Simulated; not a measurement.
**TeWSe (2H monolayer (Janus)): band gap by G0W0 on PBEsol**

How far does one-shot GW move the PBEsol gap of TeWSe (2H monolayer (Janus))?

Program: an electronic-structure code. Level of theory: PBEsol, then G0W0 on it, plane waves, PAW. Results are calculated unless marked as measured.

### 1. The starting structure

The cell holds 3 atoms: 1 W, 1 Se and 1 Te. Its edges and angles: a = 3.381 Å, b = 3.381 Å, c = 30.200 Å, α = 90.0°, β = 90.0°, γ = 120.0°. Vacuum lies along c.

The structure was relaxed with PBEsol. The runs that relaxed it are not among those shown. Spin-orbit coupling is left out unless a step names it. The Coulomb interaction is cut off across the vacuum.

The logs state that the PAW files were generated under PBE.

### 2. Bands along the symmetry lines

Levels along a band path and on the mesh show where this functional puts the band edges.

This step: DFT, PBEsol, plane waves, PAW; PAW set soft_1.

input.yaml reads:

```yaml
crystal:
  lattice:
    - [3.3814410947, 0.0, 0.0]
    - [-1.6907205473, 2.9284138894, 0.0]
    - [0.0, 0.0, 30.2]
  atoms:
    - { symbol: W, position: [0.3333333333, 0.6666666667, 0.5041438532] }
    - { symbol: Se, position: [0.6666666667, 0.3333333333, 0.5577226774] }
    - { symbol: Te, position: [0.6666666667, 0.3333333333, 0.4422773226] }
  periodic: [true, true, false]
kpoints:
  mp_grid: { grid: [6, 6, 1] }
  band_path:
    path:
      - [0, 0, 0]
      - [0.5, 0, 0]
      - [0.3333333333333, 0.3333333333333, 0]
      - [0, 0, 0]
    npoints: 10
hamiltonian:
  xc: pbesol
  pseudopotentials: { kind: paw, paw: { folder: soft_1 }, xc_functional: pbe }
scf:
  occupations: { method: fermi_dirac, width: 0.02 }
  n_extra_bands: 5
output:
  eigenvalues: true
  write_density: true
  write_potential: true
  elf: true
  volumetric_format: npy
```

Run with:

```bash
dft run input.yaml --threads 4 --pin off --max-ram 17510MiB --backend cpu --events-out ev --progress --plain --runs-dir out
```

Numbers of over 12 decimals in the logs are rounded to 6 here.

Output:

```text
scf.n_extra_bands = 5 over 23 filled bands (N_el = 46.0): the run solves 28 bands
Engine: dft, aarch64-unknown-linux-gnu
Pseudopotentials: kind: paw
Pseudopotential: W, paw, valence charge 14, recommended cutoff 420 eV (normal), soft_1/W.paw
Pseudopotential: Se, paw, valence charge 16, recommended cutoff 420 eV (normal), soft_1/Se.paw
Pseudopotential: Te, paw, valence charge 16, recommended cutoff 420 eV (normal), soft_1/Te.paw
Functional definition: PBEsol
  exchange = pbesol_x
  correlation = pbesol_c
Crystal: 3 atoms, lattice volume = 299.048 Å³
Basis set: ecut = 420 eV, 5885 PW (Γ)
Bands: 28, of which v1, the nominal top of the filled ones, is band 23 counted from 1 (22 counted from 0)
Symmetry: 6 space group operations
Space group: P3m1 (ITA 156), of the structure as read, at distance tolerance 6.7e-5 Å
k-points: 7 of 36 (time reversal used)
Non-local potential: W, projectors of the file, l = 0: 3, l = 1: 2, l = 2: 2, l = 3: 1
Non-local potential: Se, projectors of the file, l = 0: 2, l = 1: 2, l = 2: 3, l = 3: 1
Non-local potential: Te, projectors of the file, l = 0: 2, l = 1: 2, l = 2: 2, l = 3: 1
PAW form: soft (Blöchl's): semilocal exchange-correlation on the pseudo side does not see the compensation charge
PAW frozen core: W, regenerated for the run's functional, and the local potential with it (the file was generated under x = pbe(κ = 0.804, μ = 0.219515), c = pbe(β = 0.066725))
PAW frozen core: Se, regenerated for the run's functional, and the local potential with it (the file was generated under x = pbe(κ = 0.804, μ = 0.219515), c = pbe(β = 0.066725))
PAW frozen core: Te, regenerated for the run's functional, and the local potential with it (the file was generated under x = pbe(κ = 0.804, μ = 0.219515), c = pbe(β = 0.066725))
PAW one-centre angular grid: W, 590 points (default); XC on 64 Gauss nodes
PAW one-centre angular grid: Se, 590 points (default); XC on 64 Gauss nodes
PAW one-centre angular grid: Te, 590 points (default); XC on 64 Gauss nodes
Initial density: superposition of atomic densities (neutral atoms: chi_scale 0, normalization atom)
Initial wavefunctions: pseudopotential atomic-orbital guess
Functional: x = pbesol(κ = 0.804, μ = 0.123457), c = pbesol(β = 0.046)
SCF iter   1: F=—  HF=-22584.721920 eV  |F-HF|=—  |Δ(HF+E_count)|=         —  Δρ=1.50e-2  dr2=2.52e0  ethr=3.10e-3  ⟨swp⟩=17.3  Hψ=1564  notcnv=0
preconditioner: auto → Resta (q_TF=auto, 1.997 Å⁻¹)  ε∞=2.2  [insulator: Δε(μ)=1.303 eV  Ē_g=8.445 eV  σ=0.020 eV  W_gap=1.00  n_scr=18 (ndim 8)  ℏωp=9.1 eV  f_vac=0.748  D(μ)=0.00/eV (n_scr^D=0)  ε∞_Penn≈2.2  vacuum switching on, ρ_ref=5.2e-3 e/Å³]
SCF iter   2: F=—  HF=-22584.678061 eV  |F-HF|=—  |Δ(HF+E_count)|=   4.39e-2  Δρ=1.37e-2  dr2=4.18e0  ethr=3.10e-3  ⟨swp⟩=4.9  Hψ=409  notcnv=0  defer=7
SCF iter   3: F=—  HF=-22584.333384 eV  |F-HF|=—  |Δ(HF+E_count)|=   3.45e-1  Δρ=6.81e-3  dr2=4.92e-1  ethr=3.10e-3  ⟨swp⟩=4.3  Hψ=400  notcnv=0  defer=7
SCF iter   4: F=—  HF=-22584.287385 eV  |F-HF|=—  |Δ(HF+E_count)|=   4.60e-2  Δρ=3.44e-3  dr2=1.09e-1  ethr=1.07e-3  ⟨swp⟩=3.6  Hψ=342  notcnv=0  defer=7
SCF iter   5: F=—  HF=-22584.274405 eV  |F-HF|=—  |Δ(HF+E_count)|=   1.30e-2  Δρ=1.40e-3  dr2=4.76e-3  ethr=2.37e-4  ⟨swp⟩=3.1  Hψ=337  notcnv=0  defer=7
SCF iter   6: F=—  HF=-22584.274514 eV  |F-HF|=—  |Δ(HF+E_count)|=   1.09e-4  Δρ=4.37e-4  dr2=1.00e-3  ethr=1.03e-5  ⟨swp⟩=3.6  Hψ=471  notcnv=0  defer=7
SCF iter   7: F=—  HF=-22584.274510 eV  |F-HF|=—  |Δ(HF+E_count)|=   3.99e-6  Δρ=1.40e-4  dr2=5.27e-5  ethr=2.17e-6  ⟨swp⟩=2.9  Hψ=305  notcnv=0  defer=7
SCF iter   8: F=—  HF=-22584.274530 eV  |F-HF|=—  |Δ(HF+E_count)|=   2.01e-5  Δρ=3.82e-5  dr2=4.97e-6  ethr=1.15e-7  ⟨swp⟩=3.4  Hψ=330  notcnv=0  defer=7
SCF iter   9: F=—  HF=-22584.274535 eV  |F-HF|=—  |Δ(HF+E_count)|=   5.27e-6  Δρ=8.37e-6  dr2=4.46e-7  ethr=1.08e-8  ⟨swp⟩=3.7  Hψ=426  notcnv=0  defer=7
SCF iter  10: F=-22584.274535 eV  HF=-22584.274535 eV  |F-HF|=2.70e-8  |Δ(HF+E_count)|=   1.74e-7  Δρ=3.05e-6  dr2=3.35e-8  ethr=2.17e-10  ⟨swp⟩=17.1  Hψ=915  notcnv=0
SCF 1 converged in 10 iterations: F = -22584.274535 eV  dr2 = 3.35e-8
  greatest PAW one-centre occupation: 1.000 electrons in one spin orbital (limit 2), on the Se atom at site 1 (counted from 0), in its partial waves of l = 2
NSCF: frozen V_eff on 31 k-points
WARN: The output density's exchange-correlation potential varies sharply where the density is thin. Do not read a vacuum level from v_tot or v_xc, or from such a field of the output density. On a cell that repeats whose density bears no net charge and no dipole along the vacuum's axis use v_es (v_loc + v_h of the components); under efield.dipole_correction with no amplitude use v_es + v_field, which holds any externa [...]
SCF converged after 10 iterations
Free energy (F): -22584.274535 eV
Harris-Foulkes:  -22584.274535 eV  (|F-HF|=2.70e-8)
Internal energy: -22584.274535 eV  (E = F + TS)
E sigma→0 (E₀):  -22584.274535 eV
Fermi energy:    -4.252568 eV
--- Per-component energies (eV) ---
  E_band       = -1533.241468
  E_kinetic    = 707.612891
  E_local      = -116435.121532  (includes V_loc(G=0)·N_el)
  E_nonlocal   = -305.801779
  E_hartree    = 57837.931300
  E_xc         = -472.538094
  E_vxc        = -424.134284  (∫ρ·V_xc dr)
  E_paw        = -15132.236845  (= ΣΔE_a)
  E_vpaw       = -751.635479  (= ΣTr[D̂ρ^β])
  E_aug_tail   = -0.000125  (compensation charges beyond the density's cutoff)
  E_ewald      = 51214.274528
  E_core_change = 1.605121  (= ΣΔE_core)
  E_smearing   = -0.000000  (= −TS)
  E_closure    = -0.000000  (closes the sum)
  Σ components = -22584.274535   (vs F -22584.274535, Δ=0.00e0)
--- Band table (eV; the first three rows and the last of 7) ---
  k-point 0: bands = [... 19 lower, -7.1727, -5.7776, -5.7776, -5.2554, -1.9872 (-1.9872°), -1.9872 (-1.9872°), -1.1517, -1.1517, ... 1 higher]
  k-point 1: bands = [... 19 lower, -7.0195, -6.2426, -6.1143, -5.4014, -2.8090, -2.3693, -2.1147, -1.1818, ... 1 higher]
  k-point 2: bands = [... 19 lower, -7.4383, -6.8680, -6.0840, -5.7570, -3.1600, -2.7177, -1.7598, -0.7446, ... 1 higher]
  k-point 6: bands = [... 19 lower, -8.4134, -8.2951, -7.0500, -4.9940, -3.4973, -2.5599, -1.6140, -0.2086, ... 1 higher]
  ° read free of the cell's end (the report's vacuum.weakly_bound_levels)
```

Run time: 5.3 s. Hardware: 4 threads of Arm Neoverse V1, shared host; peak memory 0.59 GiB.

This step gave:

- filled bands: 23
- gap: 1.496 eV
- valence top at: K
- conduction bottom at: k = (0.200, 0.200, 0.000)
- least direct gap: 1.497 eV
- cell height: 30.20 Å
- thickness between outer atoms: 3.486 Å
- ionisation potential (top face): 5.329 eV
- electron affinity (top face): 3.832 eV

Over mesh and path the gap is 1.496 eV, from k = (0.333, 0.333, 0.000) to k = (0.200, 0.200, 0.000), and equal within 1 meV to the least direct gap at k = (0.333, 0.333, 0.000). The program's warnings for this run: xc potential rough in thin density.

The electronic bands at the labelled points (eV, zero at the top of the highest nominally filled band):

| point | band 20 | band 21 | band 22 | band 23 | band 24 | band 25 | band 26 | band 27 |
| --- | --- | --- | --- | --- | --- | --- | --- | --- |
| Γ | -2.18 | -0.78 | -0.78 | -0.26 | 3.01 | 3.01 | 3.84 | 3.84 |
| halfway | -2.16 | -1.62 | -1.04 | -0.79 | 1.77 | 2.51 | 2.81 | 4.06 |
| M | -2.73 | -1.99 | -0.91 | -0.48 | 2.26 | 2.37 | 3.33 | 4.19 |
| halfway | -3.12 | -2.52 | -1.95 | -0.25 | 2.00 | 2.71 | 3.13 | 3.87 |
| K | -3.42 | -3.30 | -2.06 | 0.00 | 1.50 | 2.43 | 3.38 | 4.79 |
| halfway | -2.95 | -1.77 | -1.29 | -0.47 | 1.52 | 2.34 | 2.59 | 4.10 |
| Γ | -2.18 | -0.78 | -0.78 | -0.26 | 3.01 | 3.01 | 3.84 | 3.84 |

Valence density in the ca plane at fractional y = 0.333, with atoms of Se and Te within 0.2 Å of it. It is the smooth field of the valence electrons, not physical close to the nuclei.

Values in e/Å³, 5 rows by 16 columns, each cell a mean:
```
 0  0  0  0  0  0  1  2  0  0  2  1  0  0  0  0
 0  0  0  0  0  0  3 10  0  0 20  3  0  0  0  0
 0  0  0  0  0  0  1  3  0  0  2  1  0  0  0  0
 0  0  0  0  0  0  0  0  0  0  0  0  0  0  0  0
 0  0  0  0  0  0  0  0  0  0  0  0  0  0  0  0
```
Columns run along c (16.0 Å, from fractional 0.21 to 0.74 of the cell), rows up along a (3.4 Å). Atoms in or near the plane, at fractional coordinates: Se at (0.56, 0.67), Te at (0.44, 0.67).

ELF in the ca plane at fractional y = 0.333, with atoms of Se and Te within 0.2 Å of it. It is the smooth field of the valence electrons, not physical close to the nuclei.

Values, 5 rows by 16 columns, each cell a mean:
```
0.00 0.00 0.06 0.51 0.68 0.33 0.46 0.31 0.67 0.77 0.61 0.10 0.00 0.00 0.00 0.00
0.00 0.00 0.13 0.70 0.59 0.06 0.36 0.33 0.40 0.65 0.78 0.20 0.01 0.00 0.00 0.00
0.00 0.00 0.06 0.52 0.68 0.31 0.45 0.31 0.66 0.77 0.62 0.11 0.00 0.00 0.00 0.00
0.00 0.00 0.01 0.10 0.34 0.43 0.30 0.24 0.39 0.35 0.12 0.01 0.00 0.00 0.00 0.00
0.00 0.00 0.01 0.08 0.32 0.42 0.29 0.23 0.37 0.32 0.10 0.01 0.00 0.00 0.00 0.00
```
Columns run along c (16.0 Å, from fractional 0.27 to 0.80 of the cell), rows up along a (3.4 Å). Atoms in or near the plane, at fractional coordinates: Se at (0.56, 0.67), Te at (0.44, 0.67).

### 3. G0W0 on the 6×6×1 mesh

G0W0 replaces the xc potential by a self-energy built once from the orbitals of the start. Levels are corrected in the window of bands that the input names, at points of the mesh.

This step: G0W0 on PBEsol, plane waves, PAW; PAW set soft_1.

input.yaml, the sections that differ from step 2:

```yaml
kpoints:
  mp_grid: { grid: [6, 6, 1] }
scf:
  occupations: { method: fixed }
  convergence: { dr2_threshold: 1.0e-10 }
gw:
  n_empty_bands: 579
  ecut_chi: 90.0
  qp_bands: [v2, c2]
  qp_kpoints: band_edges
  screening: { model: contour_deformation }
# crystal, hamiltonian: as in step 2
# output: removed
```

Output:

```text
[...]
Crystal: 3 atoms, lattice volume = 299.048 Å³
Basis set: ecut = 420 eV, 5885 PW (Γ)
Bands: 28, of which v1, the nominal top of the filled ones, is band 23 counted from 1 (22 counted from 0)
Symmetry: 6 space group operations
[...]
k-points: 7 of 36 (time reversal used)
[...]
SCF iter   1: F=—  HF=-22584.727456 eV  |F-HF|=—  |Δ(HF+E_count)|=         —  Δρ=1.50e-2  dr2=2.51e0  ethr=3.10e-3  ⟨swp⟩=7.9  Hψ=974  notcnv=0  defer=20
[...]
SCF iter  14: F=-22584.274535 eV  HF=-22584.274535 eV  |F-HF|=1.46e-11  |Δ(HF+E_count)|=  3.64e-11  Δρ=6.94e-8  dr2=5.02e-11  ethr=1.00e-12  ⟨swp⟩=17.6  Hψ=1189  notcnv=0
SCF 1 converged in 14 iterations: F = -22584.274535 eV  dr2 = 5.02e-11
[...]
NSCF: frozen V_eff on 7 k-points
G₀W₀ screening: q 1/7
[... further progress lines ...]
SCF converged after 14 iterations
Free energy (F): -22584.274535 eV
[...]
Internal energy: -22584.274535 eV  (E = F + TS)
E sigma→0 (E₀):  -22584.274535 eV
Fermi energy:    -4.993589 eV
[...]
--- Band table (eV; the first three rows and the last of 7) ---
  k-point 0: bands = [... 19 lower, -7.1723, -5.7772, -5.7772, -5.2549, -1.9868 (-1.9868°), -1.9868 (-1.9868°), -1.1513, -1.1513, ... 1 higher]
  k-point 1: bands = [... 19 lower, -7.0191, -6.2422, -6.1139, -5.4009, -2.8086, -2.3688, -2.1143, -1.1814, ... 1 higher]
  k-point 2: bands = [... 19 lower, -7.4378, -6.8676, -6.0835, -5.7566, -3.1595, -2.7173, -1.7593, -0.7441, ... 1 higher]
  k-point 6: bands = [... 19 lower, -8.4130, -8.2947, -7.0495, -4.9936, -3.4969, -2.5594, -1.6136, -0.2082, ... 1 higher]
  ° read free of the cell's end (the report's vacuum.weakly_bound_levels)
--- G₀W₀: contour deformation, 7 samples at zero and on the imaginary axis and 2 off it, 36 q-points, 579 empty bands' worth ---
  eigenvalues of the whole cell's RPA ε∞ on this k-mesh (on a slab, of 1 + 4πα/V) = 1.1889, 4.5965, 4.5965; static W/v taken at q = 0 is 0.425456
  gw.qp_kpoints: band_edges: 7 of 7 stored k-points solved, in 1 pass; an edge of the gap read off the rows below is read off those points alone
    ik  band        ε_KS         Σx   Σc(E_QP)       V_xc       Z   E_QP_lin       E_QP  E_QP is
     0    22     -5.7772   -19.7593     0.8984   -18.7279  0.7233    -5.9107    -5.9102  root
     0    23     -5.2549   -17.6571     0.7460   -16.6861  0.7212    -5.4814    -5.4800  root
     0    24     -1.9868   -13.7653    -3.8601   -18.1048  0.7165    -1.4977    -1.5075  root
     0    25     -1.9868   -13.7653    -3.8601   -18.1048  0.7165    -1.4977    -1.5075  root
     1    22     -6.1139   -19.3111     1.1204   -18.0275  0.7168    -6.2781    -6.2772  root
     1    23     -5.4009   -18.2473     0.9238   -17.1084  0.7189    -5.6175    -5.6161  root
     1    24     -2.8086   -12.3501    -3.6572   -16.4234  0.7302    -2.3861    -2.3925  root
     1    25     -2.3688   -13.2853    -3.9217   -17.7383  0.7322    -1.8267    -1.8376  root
     2    22     -6.0835   -17.9994     1.2020   -16.5865  0.7083    -6.2962    -6.2945  root
     2    23     -5.7566   -18.3461     1.1579   -16.9221  0.7285    -6.0249    -6.0227  root
     2    24     -3.1595   -13.1367    -3.7903   -17.3842  0.7238    -2.6950    -2.7024  root
     2    25     -2.7173   -14.8717    -3.9387   -19.3100  0.7120    -2.2078    -2.2177  root
     3    22     -5.9073   -17.3083     1.2059   -15.8066  0.7207    -6.2061    -6.2030  root
     3    23     -5.4772   -17.4704     1.1574   -15.9740  0.7395    -5.8196    -5.8161  root
     3    24     -2.7312   -16.2289    -4.3204   -21.1217  0.7004    -2.1448    -2.1587  root
     3    25     -2.6207   -13.3209    -4.1680   -17.9545  0.7108    -2.1453    -2.1551  root
     4    22     -6.2787   -17.5337     1.5385   -15.5923  0.7293    -6.6877    -6.6817  root
     4    23     -5.4654   -18.7743     0.9712   -17.6073  0.7188    -5.6623    -5.6612  root
     4    24     -3.4747   -12.8716    -3.4510   -16.7553  0.7324    -3.0363    -3.0420  root
     4    25     -2.6542   -14.1168    -4.0979   -18.7062  0.7125    -2.1525    -2.1627  root
     5    22     -6.8024   -18.0027     1.8959   -15.6865  0.7145    -7.2299    -7.2226  root
     5    23     -5.3517   -17.8418     0.6774   -16.9751  0.7222    -5.5421    -5.5411  root
     5    24     -3.0726   -13.9492    -3.7534   -18.1626  0.7192    -2.6050    -2.6126  root
     5    25     -2.4810   -15.5305    -4.4788   -20.5641  0.6977    -1.9111    -1.9262  root
     6    22     -7.0495   -18.7288     2.0128   -16.3332  0.7034    -7.4386    -7.4324  root
     6    23     -4.9936   -17.8101     0.2609   -17.4140  0.7223    -5.1292    -5.1288  root
     6    24     -3.4969   -15.1852    -3.7498   -19.4602  0.7158    -2.9628    -2.9717  root
     6    25     -2.5594   -12.7463    -3.8578   -17.0973  0.7293    -2.0575    -2.0664  root
```

Wall time 8.9 min (4 threads); peak memory 6.1 GiB.

Numbers from this step:

- bands summed: 602
- plane waves in the screening matrix: 605
- q-points in the mesh: 36
- G0W0 gap over the corrected points: 2.087 eV
- k of the valence top: 0.3333, 0.3333, 0
- k of the conduction bottom: 0.1667, 0.1667, 0
- starting gap on the mesh: 1.497 eV
- Z at the valence top: 0.7223
- Z at the conduction bottom: 0.7324
- least direct G0W0 gap over the corrected points: 2.157 eV

Over all 7 irreducible mesh points the G0W0 gap is 2.087 eV, from k = (0.333, 0.333, 0.000) to k = (0.167, 0.167, 0.000). The PBEsol gap of this run on the mesh is 1.497 eV. Other states bound it: the two that bound the G0W0 gap lie 1.519 eV apart in PBEsol, so state for state the correction is 2.087 − 1.519 = +0.568 eV, while gap against gap it is 2.087 − 1.497 = +0.590 eV.

Labels follow the order of the start: v1 is the top filled band, c1 the lowest empty one; levels that stay degenerate share a row, the window can cut a multiplet, doubted levels are not marked in this list, bands outside the window were not corrected, and the list may be a part of the corrected levels. The levels before and after the correction (eV, zero at the valence-band top of each column):

|  | conduction bottom | valence top |
| --- | --- | --- |
| Kohn-Sham | 1.50 | 0.00 |
| G0W0 | 2.09 | 0.00 |

|  | level | occupation | energy (eV) |
| --- | --- | --- | --- |
| Kohn-Sham | (0.167 0.167 0) v2 | 2 | -1.285 |
| Kohn-Sham | (0.167 0.167 0) v1 | 2 | -0.472 |
| Kohn-Sham | (0.167 0.167 0) c1 | 0 | 1.519 |
| Kohn-Sham | (0.167 0.167 0) c2 | 0 | 2.339 |
| Kohn-Sham | (0.333 0.333 0) v2 | 2 | -2.056 |
| Kohn-Sham | (0.333 0.333 0) v1 | 2 | 0.000 |
| Kohn-Sham | (0.333 0.333 0) c1 | 0 | 1.497 |
| Kohn-Sham | (0.333 0.333 0) c2 | 0 | 2.434 |
| G0W0 | (0.167 0.167 0) v2 | 2 | -1.553 |
| G0W0 | (0.167 0.167 0) v1 | 2 | -0.532 |
| G0W0 | (0.167 0.167 0) c1 | 0 | 2.087 |
| G0W0 | (0.167 0.167 0) c2 | 0 | 2.966 |
| G0W0 | (0.333 0.333 0) v2 | 2 | -2.304 |
| G0W0 | (0.333 0.333 0) v1 | 2 | 0.000 |
| G0W0 | (0.333 0.333 0) c1 | 0 | 2.157 |
| G0W0 | (0.333 0.333 0) c2 | 0 | 3.062 |

The parts of the quasiparticle energy for the two states that bound the G0W0 gap, in eV on the run's own scale (QP = start + Σx + Σc − Vxc, with Σc at the quasiparticle energy):

| edge | k | band | start | Σx | Σc | Vxc | Z | QP |
| --- | --- | --- | --- | --- | --- | --- | --- | --- |
| valence top | (0.333, 0.333, 0.000) | 23 | −4.994 | −17.810 | 0.261 | −17.414 | 0.722 | −5.129 |
| conduction bottom | (0.167, 0.167, 0.000) | 24 | −3.475 | −12.872 | −3.451 | −16.755 | 0.732 | −3.042 |

[end of part 1 of 2]

[Paths, hosts, dates, memory and timing lines, banners, echoed tables and standing remarks are left out of the program output.]

[Logs are printed without paths, hosts, clocks, repeated set-up lines and the standing remarks that a program may print on its own settings, such as how far it seeks lower states.]

[Runs of the session that timed out or met a known fault of the program may be left out.]

[Cells called generated may have been cut or substituted from an entry of the Crystallography Open Database or the Materials Project.]

[Hosts, paths, dates, database ids (printed as entryN), source tags and the programs' standing remarks are cut or masked in the printed files.]
